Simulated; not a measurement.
# Amorphous SiO: valence band and core levels, part 3 of 3

How wide do site differences make the core lines of amorphous SiO?

DFT, LDA, plane-wave PAW, scalar-relativistic; PAW set soft_1.

So far. Step 7 (Valence states): The largest force component on a free atom is 0.043 eV/Å, a little over the usual target of 0.03 eV/Å. Step 9 (Z+1 stand-in on atom 2): The run ends at a pressure of -0.56 GPa, with forces up to 1.2 eV/Å.

**10. Z+1 stand-in on atom 3**

System of this step: Si14PO15. The cell holds 30 atoms: 14 Si, 1 P and 15 O. Its edges and angles: a = 7.993 Å, b = 7.993 Å, c = 7.993 Å, α = 90.0°, β = 90.0°, γ = 90.0°.

The same swap on atom 3.

input.yaml

```yaml
crystal:
  lattice:
    - [7.9933902033, 0.0, 0.0]
    - [0.0, 7.9933902033, 0.0]
    - [0.0, 0.0, 7.9933902033]
  atoms:
    - { symbol: Si, position: [0.0931144354, 1.0199517214, 0.8775091358] }
    - { symbol: Si, position: [0.6351969338, 0.1384688357, 0.4787834596] }
    - { symbol: P, position: [0.6022791425, 0.3087985798, 0.7116192302] }
    - { symbol: Si, position: [-0.0097790304, 0.7265737396, -0.3038008141] }
    - { symbol: Si, position: [0.6223845534, 0.6978701306, 0.7070141579] }
    - { symbol: Si, position: [0.9816297923, 0.333745865, -0.3609612094] }
    - { symbol: Si, position: [1.1216792586, 1.0594576109, 0.1664880721] }
    - { symbol: Si, position: [1.2191203832, 0.2519993666, 0.364242443] }
[... 18 atom lines left out ...]
    - { symbol: O, position: [0.8065497401, 0.7061995393, 0.6137626845] }
    - { symbol: O, position: [0.7629691024, 0.8152698563, 0.194583252] }
    - { symbol: O, position: [0.5717638104, 0.5040276255, 0.6660957029] }
    - { symbol: O, position: [0.9465454426, 0.8921226272, -0.1801870556] }
kpoints:
  mp_grid: { grid: [2, 2, 2] }
scf:
  occupations: { method: fermi_dirac, width: 0.03 }
  n_extra_bands: 25
hamiltonian:
  xc: lda
  pseudopotentials: { kind: paw, paw: { folder: soft_1 }, xc_functional: pbe }
output:
  forces: true
  stress: true
```

Launch:

```
dft run input.yaml --threads 8 --pin off --max-ram 23552MiB --backend cpu --events-out ev --progress --plain --runs-dir out
```

The job ended after 5.9 s (8 threads of Intel Xeon 6975P-C (Granite Rapids), shared host; peak memory 2 GiB).

This step gave:

| Quantity | Value |
| --- | --- |
| free energy | -17585.9312 eV |
| energy at zero smearing | -17585.9174 eV |
| smearing term TS | 0.02750 eV |
| Fermi energy | 5.134 eV |
| pressure | -0.5238 GPa |

The run ends at a pressure of -0.52 GPa, with forces up to 2.8 eV/Å.

**11. Z+1 stand-in on atom 16**

System of this step: Si15O14F. The cell holds 30 atoms: 15 Si, 1 F and 14 O. Cell: a = 7.993 Å, b = 7.993 Å, c = 7.993 Å, α = 90.0°, β = 90.0°, γ = 90.0°.

The same swap on atom 16.

Edit input.yaml of step 10 so:

```diff
@@ -8,3 +8,3 @@
     - { symbol: Si, position: [0.6351969338, 0.1384688357, 0.4787834596] }
-    - { symbol: P, position: [0.6022791425, 0.3087985798, 0.7116192302] }
+    - { symbol: Si, position: [0.6022791425, 0.3087985798, 0.7116192302] }
     - { symbol: Si, position: [-0.0097790304, 0.7265737396, -0.3038008141] }
@@ -21,3 +21,3 @@
     - { symbol: Si, position: [0.5557026504, 0.3436929614, 0.2647764265] }
-    - { symbol: O, position: [1.1142668549, 1.1468265507, 0.7057135597] }
+    - { symbol: F, position: [1.1142668549, 1.1468265507, 0.7057135597] }
     - { symbol: O, position: [1.4057236746, 1.2503431745, 0.7418848333] }
```

Run time: 7 s. Hardware: 8 threads; peak memory 2 GiB; 47 s of CPU time.

This step gave:

* free energy: -17706.2715 eV
* energy at zero smearing: -17706.2547 eV
* smearing term TS: 0.03371 eV
* Fermi energy: 5.046 eV
* pressure: 1.642 GPa

The run ends at a pressure of 1.64 GPa, with forces up to 3.8 eV/Å.

**12. Z+1 stand-in on atom 17**

System of this step: Si15O14F. The cell holds 30 atoms: 15 Si, 14 O and 1 F. Cell: a = 7.993 Å, b = 7.993 Å, c = 7.993 Å, α = 90.0°, β = 90.0°, γ = 90.0°.

The same swap on atom 17.

Edit input.yaml of step 11 so:

```diff
@@ -21,4 +21,4 @@
     - { symbol: Si, position: [0.5557026504, 0.3436929614, 0.2647764265] }
-    - { symbol: F, position: [1.1142668549, 1.1468265507, 0.7057135597] }
-    - { symbol: O, position: [1.4057236746, 1.2503431745, 0.7418848333] }
+    - { symbol: O, position: [1.1142668549, 1.1468265507, 0.7057135597] }
+    - { symbol: F, position: [1.4057236746, 1.2503431745, 0.7418848333] }
     - { symbol: O, position: [0.4295371613, 0.7426870797, 0.1271789758] }
```

Run time: 5.6 s. Hardware: 8 threads; peak memory 2 GiB.

Numbers from this step:

| Item | Value |
| --- | --- |
| free energy | -17707.7958 eV |
| energy at zero smearing | -17707.7820 eV |
| smearing term TS | 0.02754 eV |
| Fermi energy | 5.084 eV |
| pressure | 1.006 GPa |

The run ends at a pressure of 1.01 GPa, with forces up to 4.3 eV/Å.

**13. Z+1 stand-in on atom 18**

System of this step: Si15O14F. The cell holds 30 atoms: 15 Si, 14 O and 1 F. Cell: a = 7.993 Å, b = 7.993 Å, c = 7.993 Å, α = 90.0°, β = 90.0°, γ = 90.0°.

The same swap on atom 18.

Edit input.yaml of step 12 so:

```diff
@@ -22,4 +22,4 @@
     - { symbol: O, position: [1.1142668549, 1.1468265507, 0.7057135597] }
-    - { symbol: F, position: [1.4057236746, 1.2503431745, 0.7418848333] }
-    - { symbol: O, position: [0.4295371613, 0.7426870797, 0.1271789758] }
+    - { symbol: O, position: [1.4057236746, 1.2503431745, 0.7418848333] }
+    - { symbol: F, position: [0.4295371613, 0.7426870797, 0.1271789758] }
     - { symbol: O, position: [0.6461081462, 0.5222244112, 0.2204930204] }
```

The job ended after 6.1 s (8 threads; peak memory 2 GiB; 42 s of CPU time).

Numbers from this step:

* free energy: -17706.6704 eV
* energy at zero smearing: -17706.6518 eV
* smearing term TS: 0.03713 eV
* Fermi energy: 5.380 eV
* pressure: 0.9845 GPa

The run ends at a pressure of 0.98 GPa, with forces up to 5.6 eV/Å.

**14. Shifts from the Z+1 runs**

An atom with a screened core hole acts like the next element, so the difference of two such total energies is the shift between the two sites; positive is more bound. Shifts count from the last listed atom of each element.

```csv
atom,region,replaced by,shell meant,free energy (eV),shift (eV)
Si1,-,P,2p,-17585.722,+0.21
Si2,-,P,2p,-17587.638,-1.71
Si3,-,P,2p,-17585.931,+0.00
O16,-,F,1s,-17706.272,+0.40
O17,-,F,1s,-17707.796,-1.13
O18,-,F,1s,-17706.670,+0.00
```

The stand-in's nearest image is 8.0 Å away. The method gives no absolute levels and the same shift for every shell of an atom.

**15. What came out**

| Quantity | Value |
| --- | --- |
| strongest listed peak within 13 eV of the zero, at 1486.7 eV | 10.7 eV binding, mostly Si 3s |
| strongest listed peak within 13 eV of the zero, at 21.2 eV | 4.4 eV binding, mostly O 2p |
| spread of the Si level over the listed sites | 1.92 eV |
| spread of the O level over the listed sites | 1.52 eV |

In words: Over the listed sites the core levels spread as follows: Si 1.92 eV and O 1.52 eV. Among the sites run, the most bound Si 2p level is that of Si1, bonded to 3 O and 2 Si; the least bound, 1.92 eV shallower, that of Si2, bonded to 3 Si and 1 O. That is the order that electronegative neighbours give as a rule, though screening of the hole enters too. Among the sites run, the most bound O 1s level is that of O16, bonded to 3 Si; the least bound, 1.52 eV shallower, that of O17, bonded to 2 Si. Electronegativity alone would give the other order, so something outweighs it here, such as the screening of the hole. With the next element in place the extra electron enters the lowest empty band of the cell, and its attraction to the stand-in enters the order. At 21.2 eV the valence spectrum has its highest listed peaks within 10.8 eV at 4.4 eV (O 2p), 5.1 eV (O 2p), 6.8 eV (O 2p), 7.5 eV (O 2p) and 8.7 eV (O 2p). At 1486.7 eV the valence spectrum has its highest listed peaks within 13 eV at 3.4 eV (mixed, Si 3s leading), 4.3 eV (mixed, O 2p leading), 5.2 eV (mixed, O 2p leading), 5.7 eV (mixed, O 2p leading) and 10.7 eV (Si 3s), and the deeper O 2s line at 20.0 eV is higher still. The shell named is the one with most of the intensity, cross sections included, not always the one with most states there. In the main run, from 1486.7 eV towards hard X-rays the Si 3s share grows by 12 points, as its cross section falls more slowly with photon energy than those of the shells it gains on. The spectra rest on a 2×2×2 mesh, so closely spaced maxima can be ripples of the mesh. The dynamics last under a picosecond in a cell of a few dozen atoms, so the model holds more coordination defects than a real glass, and only a few sites got holes.

[Logs are printed without paths, hosts, clocks, repeated set-up lines and the standing remarks that a program may print on its own settings, such as how far it seeks lower states.]

[Hosts, paths, dates, database ids (printed as entryN), source tags and the programs' standing remarks are cut or masked in the printed files.]

[Maps of the electrostatic potential energy from the program leave out the sawtooth potential of an applied field or a dipole correction, so their vacuum need not be flat; work functions include it.]
